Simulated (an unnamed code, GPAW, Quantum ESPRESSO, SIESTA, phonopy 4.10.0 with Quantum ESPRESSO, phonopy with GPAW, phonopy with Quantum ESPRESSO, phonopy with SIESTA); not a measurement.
## K3SCl (Pm-3m): zone-centre modes from displaced atoms

Is this structure of K3SCl (Pm-3m) stable at the zone centre, and do the programs agree?

Main program and level: Quantum ESPRESSO 7.5; DFT PBE, scalar-relativistic, plane waves, PseudoDojo norm-conserving pseudopotentials (first level).

The structure was built from a prototype and need not be the compound's stable phase.

## (1) The structure

The structure is cubic, space group Pm-3m (No. 221). Conventional cell: a = 6.569 Å, b = 6.569 Å, c = 6.569 Å, α = 90.00°, β = 90.00°, γ = 90.00°. Cl has 12 K at 4.64 Å nearest. Nearest to S lie 6 K at 3.28 Å. Nearest to K lie 2 S at 3.28 Å. Farther neighbours and most contacts between anions are not listed.

## (2) A first look

A cheap run with smearing and empty bands tells whether the crystal has a gap, which sets the smearing width and the k meshes later on.

This step: DFT PBE, scalar-relativistic, plane waves, PAW; PAW set soft_1 (unnamed code).

Input file input.yaml:

```yaml
crystal:
  lattice:
    - [6.5688, 0.0, 0.0]
    - [0.0, 6.5688, 0.0]
    - [0.0, 0.0, 6.5688]
  atoms:
    - { symbol: Cl, position: [0.0, 0.0, 0.0] }
    - { symbol: S, position: [0.5, 0.5, 0.5] }
    - { symbol: K, position: [0.5, 0.5, 0.0] }
    - { symbol: K, position: [0.5, 0.0, 0.5] }
    - { symbol: K, position: [0.0, 0.5, 0.5] }
kpoints:
  mp_grid: { grid: [4, 4, 4] }
hamiltonian:
  xc: pbe
  pseudopotentials: { kind: paw, paw: { folder: soft_1 } }
scf:
  occupations: { method: gaussian, width: 0.1 }
output:
  forces: true
  stress: true
  eigenvalues: true
```

Launch:

```sh
$ dft run input.yaml --threads 4 --pin off --max-ram 9216MiB --backend cpu --events-out ev --progress --plain --runs-dir out
```

Numbers of over 12 decimals in the logs are rounded to 6 here.

The program printed:

```text
Engine: dft, aarch64-unknown-linux-gnu
Pseudopotentials: kind: paw
Pseudopotential: Cl, paw, valence charge 7, recommended cutoff 420 eV (normal), soft_1/Cl.paw
Pseudopotential: S, paw, valence charge 6, recommended cutoff 420 eV (normal), soft_1/S.paw
Pseudopotential: K, paw, valence charge 9, recommended cutoff 420 eV (normal), soft_1/K.paw
Functional definition: PBE
  parameter kappa = 0.804
  parameter beta = 0.066725
  exchange = pbe_x(kappa = kappa, mu = beta*pi^2/3)
  correlation = pbe_c(beta = beta)
Crystal: 5 atoms, lattice volume = 283.438 Å³
Basis set: ecut = 420 eV, 5497 PW (Γ), exchange–correlation on 90×90×90 points (8 copies of the dense FFT grid, shifted against one another)
Bands: 25, of which v1, the nominal top of the filled ones, is band 20 counted from 1 (19 counted from 0)
Symmetry: 48 space group operations
Space group: Pm-3m (ITA 221), of the structure as read, at distance tolerance 6.6e-5 Å
[...]
--- Forces (eV/Å), atoms counted from 1 ---
  atom   1  Cl    -0.00000000     0.00000000     0.00000000
  atom   2  S      0.00000000     0.00000000     0.00000000
  atom   3  K      0.00000000     0.00000000     0.00000000
  atom   4  K      0.00000000    -0.00000000     0.00000000
  atom   5  K      0.00000000    -0.00000000     0.00000000
  max |Σ_I F_I| component: 1.24e-28 eV/Å
--- Stress (GPa, compression-positive) ---
       -1.897123       0.000000       0.000000
        0.000000      -1.897123       0.000000
        0.000000       0.000000      -1.897123
  P = ⅓ Tr σ = -1.8971 GPa (-18.971 kbar)
--- Band table (eV; the first three rows and the last of 10) ---
  k-point 0: bands = [... 16 lower, -1.2250, 0.0128, 0.0128, 0.0128, 1.6856, 3.9832, 3.9832, 4.9274, ... 1 higher]
  k-point 1: bands = [... 16 lower, -1.2227, -0.2199, -0.0050, -0.0050, 2.0741, 3.7989, 4.2412, 4.9646, ... 1 higher]
  k-point 2: bands = [... 16 lower, -1.2203, -0.4157, -0.0226, -0.0226, 2.8765, 3.0000, 4.7433, 4.9987, ... 1 higher]
  k-point 9: bands = [... 16 lower, -1.2629, -0.4333, -0.4333, -0.4333, 4.3692, 4.3692, 4.3692, 4.3914, ... 1 higher]
[key lines of the parts left out:]
SCF converged after 8 iterations
Free energy (F): -6600.610742 eV
Fermi energy:    0.852998 eV
```

Elapsed: 1.4 s, on 4 threads of Arm Neoverse V2, shared host; peak memory 0.52 GiB.

Numbers from this step:

* pressure: -1.897 GPa
* gap on the k-mesh: 1.673 eV
* volume per atom: 56.69 Å³

A gap of 1.7 eV opens on this mesh, so the crystal is taken as an insulator; the start stands at -1.9 GPa.

## (3) Relaxing the cell, Quantum ESPRESSO PBE

A level has its own equilibrium cell, which is sought here; levels that aren't relaxed below take the first one's cell. Plane waves with PseudoDojo NC potentials: the basis doesn't move with the atoms and converges with the cutoff.

This step: DFT PBE, scalar-relativistic, plane waves, PseudoDojo norm-conserving pseudopotentials (Quantum ESPRESSO 7.5).

Input file relax.py:

```python
import os
import numpy as np
from ase.io import read, write
from ase.calculators.espresso import Espresso, EspressoProfile
from ase.constraints import FixSymmetry
from ase.optimize import BFGS
from ase.filters import FrechetCellFilter

def calculator(label):
    return Espresso(profile=EspressoProfile(command='mpirun -n 4 pw.x -nk 4', pseudo_dir=os.path.abspath('pseudo')), directory=label,
                    pseudopotentials={'Cl': 'Cl.upf', 'S': 'S.upf', 'K': 'K.upf'}, kpts=(4, 4, 4),
                    input_data=dict(ecutwfc=77.0, ecutrho=308.0, occupations='smearing', smearing='gaussian', degauss=0.002, conv_thr=1e-10,
                                    mixing_beta=0.7, electron_maxstep=200, tprnfor=True, tstress=True, disk_io='none'))

atoms = read('POSCAR')
atoms.set_constraint(FixSymmetry(atoms, symprec=1e-3))
atoms.calc = calculator('relax')
opt = BFGS(FrechetCellFilter(atoms), trajectory='relax.traj')
if not opt.run(fmax=0.002, steps=80):
    raise RuntimeError('relaxation not converged')
print('cell', atoms.cell.cellpar().round(4), 'volume per atom', round(atoms.get_volume() / len(atoms), 4))
```

Input file POSCAR:

```
Cl S  K 
 1.0000000000000000
     6.5688000000000004    0.0000000000000000    0.0000000000000000
     0.0000000000000000    6.5688000000000004    0.0000000000000000
     0.0000000000000000    0.0000000000000000    6.5688000000000004
 Cl  S   K  
   1   1   3
Direct
  0.0000000000000000  0.0000000000000000  0.0000000000000000
  0.5000000000000000  0.5000000000000000  0.5000000000000000
  0.5000000000000000  0.5000000000000000  0.0000000000000000
  0.5000000000000000  0.0000000000000000  0.5000000000000000
  0.0000000000000000  0.5000000000000000  0.5000000000000000
```

Launch:

```sh
$ python relax.py
```

The program printed:

```text
[clock times left out]
Step          Energy          fmax
BFGS:    0    -3204.859973        0.672618
BFGS:    1    -3204.879223        0.663473
BFGS:    2    -3205.212490        0.435656
BFGS:    3    -3205.384872        0.123872
BFGS:    4    -3205.396587        0.027945
BFGS:    5    -3205.397179        0.001292
cell [ 5.9742  5.9742  5.9742 90.     90.     90.    ] volume per atom 42.6441
```

Relaxation path:

| step | energy less that of the first step (eV) | volume (Å³) |
| --- | --- | --- |
| 1 | 0.0000 | 283.44 |
| 2 | -0.0192 | 281.81 |
| 3 | -0.3525 | 249.94 |
| 4 | -0.5249 | 221.68 |
| 5 | -0.5366 | 211.36 |
| 6 | -0.5372 | 213.22 |

```csv
"conventional cell, symmetrised",before,after,change
a (Å),6.569,5.974,-9.1 %
b (Å),6.569,5.974,-9.1 %
c (Å),6.569,5.974,-9.1 %
volume (Å³/atom),56.69,42.64,-24.8 %
```

The relaxed structure:

```cif
data_structure
_symmetry_space_group_name_H-M 'P 1'
_symmetry_Int_Tables_number 1
_cell_length_a 5.9742
_cell_length_b 5.9742
_cell_length_c 5.9742
_cell_angle_alpha 90.000
_cell_angle_beta 90.000
_cell_angle_gamma 90.000
_cell_volume 213.22
loop_
_atom_site_label
_atom_site_type_symbol
_atom_site_fract_x
_atom_site_fract_y
_atom_site_fract_z
_atom_site_occupancy
Cl1 Cl 0.00000 0.00000 0.00000 1
S2 S 0.50000 0.50000 0.50000 1
K3 K 0.50000 0.50000 0.00000 1
K4 K 0.50000 0.00000 0.50000 1
K5 K 0.00000 0.50000 0.50000 1
```

Numbers from this step:

```yaml
volume_per_atom: 42.64 Å³
```

The cutoff is raised for this step, since the stress converges more slowly than the forces and a low one would shrink the cell.

## (4) Forces on displaced atoms, Quantum ESPRESSO PBE (own cell)

At the zone centre all cells move alike, so single atoms of the unit cell are moved, by 0.03 Å along the few directions that symmetry leaves unlike.

Input file forces.py:

```python
import os
import numpy as np
from ase.io import read, write
from ase.calculators.espresso import Espresso, EspressoProfile
from glob import glob

def calculator(label):
    return Espresso(profile=EspressoProfile(command='mpirun -n 4 pw.x -nk 4', pseudo_dir=os.path.abspath('pseudo')), directory=label,
                    pseudopotentials={'Cl': 'Cl.upf', 'S': 'S.upf', 'K': 'K.upf'}, kpts=(4, 4, 4),
                    input_data=dict(ecutwfc=66.0, ecutrho=264.0, occupations='smearing', smearing='gaussian', degauss=0.002, conv_thr=1e-10,
                                    mixing_beta=0.7, electron_maxstep=200, tprnfor=True, tstress=False, disk_io='none'))

forces = []
for name in sorted(glob('POSCAR-*')):
    atoms = read(name, format='vasp')
    atoms.calc = calculator(name.replace('POSCAR', 'disp'))
    forces.append(atoms.get_forces())
    print(name, 'energy', round(atoms.get_potential_energy(), 6), 'eV  largest force', round(float(abs(forces[-1]).max()), 5), 'eV/A', flush=True)
np.save('forces.npy', np.array(forces))
```

Input file POSCAR:

```
Cl S  K 
 1.0000000000000000
     5.9741546999999979    0.0000000000000000    0.0000000000000000
     0.0000000000000000    5.9741546999999979    0.0000000000000000
     0.0000000000000000    0.0000000000000000    5.9741546999999979
 Cl  S   K  
   1   1   3
Direct
  0.0000000000000000  0.0000000000000000  0.0000000000000000
  0.5000000000000000  0.5000000000000000  0.5000000000000000
  0.5000000000000000  0.5000000000000000  0.0000000000000000
  0.5000000000000000  0.0000000000000000  0.5000000000000000
  0.0000000000000000  0.5000000000000000  0.5000000000000000
```

Input file displace.py:

```python
import phonopy
from phonopy.interface.calculator import read_crystal_structure, write_supercells_with_displacements

cell, info = read_crystal_structure('POSCAR', interface_mode='vasp')
ph = phonopy.Phonopy(cell, supercell_matrix=[1, 1, 1], primitive_matrix='P')
ph.generate_displacements(distance=0.03)
write_supercells_with_displacements('vasp', ph.supercell, ph.supercells_with_displacements)
ph.save('phonopy_disp.yaml')
print(len(ph.supercells_with_displacements), 'displaced supercells of', len(ph.supercell), 'atoms')
```

Launch:

```sh
$ python displace.py
$ python forces.py
```

The program printed:

```text
POSCAR-001 energy -3205.393952 eV  largest force 0.01163 eV/A
POSCAR-002 energy -3205.392238 eV  largest force 0.10819 eV/A
POSCAR-003 energy -3205.392917 eV  largest force 0.09008 eV/A
```

The largest force components lie between 0.012 and 0.11 eV/Å.

## (5) From forces to phonons, Quantum ESPRESSO PBE (own cell)

Forces over shifts give the constants, symmetry fills in the rest, and the drift of the forces is removed so that the acoustic modes vanish at Γ.

Input file phonons.py:

```python
import numpy as np
import phonopy

ph = phonopy.load('phonopy_disp.yaml', produce_fc=False, is_nac=False)
f = np.load('forces.npy')
ph.forces = f - f.mean(axis=1, keepdims=True)
ph.produce_force_constants()
ph.symmetrize_force_constants()
ph.run_qpoints([[0, 0, 0]])
print('THz', np.round(ph.qpoints.frequencies[0], 3))
ph.set_irreps([0, 0, 0], degeneracy_tolerance=0.05)
ph.show_irreps()
```

Launch:

```sh
$ python phonons.py
```

The program printed:

```text
THz [-2.08  -2.08  -2.08  -1.08  -1.08  -1.08  -0.     0.     0.     2.867
  2.867  2.867  7.01   7.01   7.01 ]

-------------------------------
  Irreducible representations
-------------------------------
q-point: [0. 0. 0.]
Point group: m-3m
Point group at q-point: m-3m

Original rotation matrices:

     1         2         3         4         5         6
 --------  --------  --------  --------  --------  --------
  1  0  0  -1  0  0   0 -1  0   0  1  0  -1  0  0   1  0  0
  0  1  0   0 -1  0   1  0  0  -1  0  0   0 -1  0   0  1  0
  0  0  1   0  0 -1   0  0  1   0  0 -1   0  0  1   0  0 -1

     7         8         9        10        11        12
 --------  --------  --------  --------  --------  --------
  0  1  0   0 -1  0   1  0  0  -1  0  0   0 -1  0   0  1  0
 -1  0  0   1  0  0   0 -1  0   0  1  0  -1  0  0   1  0  0
  0  0  1   0  0 -1   0  0 -1   0  0  1   0  0 -1   0  0  1

    13        14        15        16        17        18
 --------  --------  --------  --------  --------  --------
 -1  0  0   1  0  0   0  1  0   0 -1  0   0  0  1   0  0 -1
  0  1  0   0 -1  0   1  0  0  -1  0  0   1  0  0  -1  0  0
  0  0 -1   0  0  1   0  0 -1   0  0  1   0  1  0   0 -1  0

    19        20        21        22        23        24
 --------  --------  --------  --------  --------  --------
  0  0  1   0  0 -1   0  0  1   0  0 -1   0  0  1   0  0 -1
  0 -1  0   0  1  0  -1  0  0   1  0  0   0  1  0   0 -1  0
  1  0  0  -1  0  0   0 -1  0   0  1  0  -1  0  0   1  0  0

    25        26        27        28        29        30
 --------  --------  --------  --------  --------  --------
  0  0 -1   0  0  1   0  0 -1   0  0  1   0  0 -1   0  0  1
  1  0  0  -1  0  0   0 -1  0   0  1  0  -1  0  0   1  0  0
  0 -1  0   0  1  0  -1  0  0   1  0  0   0  1  0   0 -1  0

    31        32        33        34        35        36
 --------  --------  --------  --------  --------  --------
  0  0 -1   0  0  1   0  1  0   0 -1  0   1  0  0  -1  0  0
[...]
37        38        39        40        41        42
 --------  --------  --------  --------  --------  --------
[...]
43        44        45        46        47        48
 --------  --------  --------  --------  --------  --------
[...]
Transformation matrix:

 1.000  0.000  0.000
 0.000  1.000  0.000
 0.000  0.000  1.000

Rotation matrices after transformation matrix:

     E         i        C4        S4       C4^2       sgh
 --------  --------  --------  --------  --------  --------
[...]
C4        S4       C4^2       sgh       C2        sgd
 --------  --------  --------  --------  --------  --------
[...]
C4^2       sgh       C2        sgd       C3        S6
 --------  --------  --------  --------  --------  --------
[...]
C2        sgd       C3        S6        C4        S4
 --------  --------  --------  --------  --------  --------
[...]
C3        S6        C2        sgd       C3        S6
 --------  --------  --------  --------  --------  --------
[...]
C4        S4        C3        S6        C4        S4
 --------  --------  --------  --------  --------  --------
[...]
0  1  0   0 -1  0   0  0  1   0  0 -1   0  0  1   0  0 -1
  1  0  0  -1  0  0   1  0  0  -1  0  0   0 -1  0   0  1  0

    C3        S6        C2        sgd       C3        S6
 --------  --------  --------  --------  --------  --------
  0 -1  0   0  1  0  -1  0  0   1  0  0   0 -1  0   0  1  0
  0  0  1   0  0 -1   0  0  1   0  0 -1   0  0 -1   0  0  1
 -1  0  0   1  0  0   0  1  0   0 -1  0   1  0  0  -1  0  0

    C2        sgd       C3        S6        C4        S4
 --------  --------  --------  --------  --------  --------
 -1  0  0   1  0  0   0  1  0   0 -1  0   1  0  0  -1  0  0
  0  0 -1   0  0  1   0  0 -1   0  0  1   0  0 -1   0  0  1
  0 -1  0   0  1  0  -1  0  0   1  0  0   0  1  0   0 -1  0

Character table:

  1 (  -2.080): T1u
    ( 3,   0.0) ( 3, 180.0) ( 1,   0.0) ( 1, 180.0) ( 1, 180.0) ( 1,   0.0)
    ( 1,   0.0) ( 1, 180.0) ( 1, 180.0) ( 1,   0.0) ( 1, 180.0) ( 1,   0.0)
    ( 1, 180.0) ( 1,   0.0) ( 1, 180.0) ( 1,   0.0) ( 0,   0.0) ( 0,   0.0)
    ( 1, 180.0) ( 1,   0.0) ( 0,   0.0) ( 0,   0.0) ( 1,   0.0) ( 1, 180.0)
    ( 0,   0.0) ( 0,   0.0) ( 1, 180.0) ( 1,   0.0) ( 0,   0.0) ( 0,   0.0)
    ( 1,   0.0) ( 1, 180.0) ( 0,   0.0) ( 0,   0.0) ( 1,   0.0) ( 1, 180.0)
    ( 0,   0.0) ( 0,   0.0) ( 1, 180.0) ( 1,   0.0) ( 0,   0.0) ( 0,   0.0)
    ( 1, 180.0) ( 1,   0.0) ( 0,   0.0) ( 0,   0.0) ( 1,   0.0) ( 1, 180.0)

  4 (  -1.080): T2u
    ( 3,   0.0) ( 3, 180.0) ( 1, 180.0) ( 1,   0.0) ( 1, 180.0) ( 1,   0.0)
    ( 1, 180.0) ( 1,   0.0) ( 1, 180.0) ( 1,   0.0) ( 1,   0.0) ( 1, 180.0)
    ( 1, 180.0) ( 1,   0.0) ( 1,   0.0) ( 1, 180.0) ( 0,   0.0) ( 0,   0.0)
    ( 1,   0.0) ( 1, 180.0) ( 0,   0.0) ( 0,   0.0) ( 1, 180.0) ( 1,   0.0)
    ( 0,   0.0) ( 0,   0.0) ( 1,   0.0) ( 1, 180.0) ( 0,   0.0) ( 0,   0.0)
    ( 1, 180.0) ( 1,   0.0) ( 0,   0.0) ( 0,   0.0) ( 1, 180.0) ( 1,   0.0)
    ( 0,   0.0) ( 0,   0.0) ( 1,   0.0) ( 1, 180.0) ( 0,   0.0) ( 0,   0.0)
    ( 1,   0.0) ( 1, 180.0) ( 0,   0.0) ( 0,   0.0) ( 1, 180.0) ( 1,   0.0)

  7 (  -0.000): T1u
[...]
10 (   2.867): T1u
[...]
13 (   7.010): T1u
    ( 3,   0.0) ( 3, 180.0) ( 1,   0.0) ( 1, 180.0) ( 1, 180.0) ( 1,   0.0)
    ( 1,   0.0) ( 1, 180.0) ( 1, 180.0) ( 1,   0.0) ( 1, 180.0) ( 1,   0.0)
    ( 1, 180.0) ( 1,   0.0) ( 1, 180.0) ( 1,   0.0) ( 0,   0.0) ( 0,   0.0)
    ( 1, 180.0) ( 1,   0.0) ( 0,   0.0) ( 0,   0.0) ( 1,   0.0) ( 1, 180.0)
    ( 0,   0.0) ( 0,   0.0) ( 1, 180.0) ( 1,   0.0) ( 0,   0.0) ( 0,   0.0)
    ( 1,   0.0) ( 1, 180.0) ( 0,   0.0) ( 0,   0.0) ( 1,   0.0) ( 1, 180.0)
    ( 0,   0.0) ( 0,   0.0) ( 1, 180.0) ( 1,   0.0) ( 0,   0.0) ( 0,   0.0)
    ( 1, 180.0) ( 1,   0.0) ( 0,   0.0) ( 0,   0.0) ( 1,   0.0) ( 1, 180.0)
```

Worked out from the results:

* highest optical zone-centre mode (no LO-TO term): 233.8 cm⁻¹
* lowest optical zone-centre mode: -69.38 cm⁻¹

No LO-TO term; unit eigenvectors of the mass-weighted matrix. Modes at Γ, with each element's share of the kinetic energy (negative means imaginary):

```csv
mode,frequency (cm⁻¹),symmetry,Cl %,S %,K %
1,-69.4,T1u,64,0,35
2,-69.4,T1u,64,0,35
3,-69.4,T1u,64,0,35
4,-36.0,T2u,0,0,100
5,-36.0,T2u,0,0,100
6,-36.0,T2u,0,0,100
7,0.0,T1u,19,17,63
8,0.0,T1u,19,17,63
9,0.0,T1u,19,17,63
10,95.6,T1u,16,32,52
11,95.6,T1u,16,32,52
12,95.6,T1u,16,32,52
13,233.8,T1u,0,51,49
14,233.8,T1u,0,51,49
15,233.8,T1u,0,51,49
```

Displacements in mode 3 (-69.4 cm⁻¹), the largest set to 1:
```
Cl1 -0.12 -0.09  1.00
S2  -0.01 -0.01  0.09
K3   0.06  0.04  0.01
K4   0.06  0.00 -0.50
K5   0.00  0.04 -0.50
```

Displacements in mode 5 (-36.0 cm⁻¹), the largest set to 1:
```
Cl1  0.00  0.00  0.00
S2   0.00  0.00  0.00
K3   0.37 -0.15  0.00
K4  -0.37  0.00  1.00
K5   0.00  0.15 -1.00
```

The lowest optical mode at Γ is imaginary, 69i cm⁻¹.

## (6) Forces on displaced atoms, GPAW PBE dzp

Atomic orbitals (dzp) on a grid make a smaller and less complete basis than plane waves.

This step: DFT PBE, scalar-relativistic, numerical atomic orbitals (dzp), GPAW PAW setups (GPAW 26.7.0).

Input file forces.py:

```python
import os
import numpy as np
from ase.io import read, write
from gpaw import GPAW, FermiDirac
from glob import glob
from ase.parallel import parprint, world

def calculator(label):
    return GPAW(mode='lcao', basis='dzp', h=0.14, xc='PBE', kpts={'size': (4, 4, 4), 'gamma': True},
                occupations=FermiDirac(0.01), convergence={'density': 1e-7}, maxiter=200, txt=label + '.txt')

forces = []
for name in sorted(glob('POSCAR-*')):
    atoms = read(name, format='vasp')
    atoms.calc = calculator(name.replace('POSCAR', 'disp'))
    forces.append(atoms.get_forces())
    parprint(name, 'energy', round(atoms.get_potential_energy(), 6), 'eV  largest force', round(float(abs(forces[-1]).max()), 5), 'eV/A', flush=True)
if world.rank == 0:
    np.save('forces.npy', np.array(forces))
```

POSCAR is that of step 4.

displace.py is that of step 4.

Launch:

```sh
$ python displace.py
$ mpirun -n 4 gpaw python forces.py
```

The program printed:

```text
POSCAR-001 energy -14.267375 eV  largest force 0.01137 eV/A
POSCAR-002 energy -14.264815 eV  largest force 0.15358 eV/A
POSCAR-003 energy -14.266155 eV  largest force 0.11837 eV/A
```

Worked out from the results:

| Quantity | Value |
| --- | --- |
| net force left over, by displaced cell | 0.00992, 0.00293, 0.0038 eV/Å |

The largest force components lie between 0.011 and 0.15 eV/Å. The forces don't sum to zero: up to 0.0099 eV/Å is left over, a ripple of the grid that the frequencies inherit.

(Part 1 of 2 ends here.)

[Host names and launcher messages were left out of these logs when they were recorded.]

[Logs are printed without paths, hosts, clocks, repeated set-up lines and the standing remarks that a program may print on its own settings, such as how far it seeks lower states.]

[Hosts, paths, dates, database ids (printed as entryN), source tags and the programs' standing remarks are cut or masked in the printed files.]
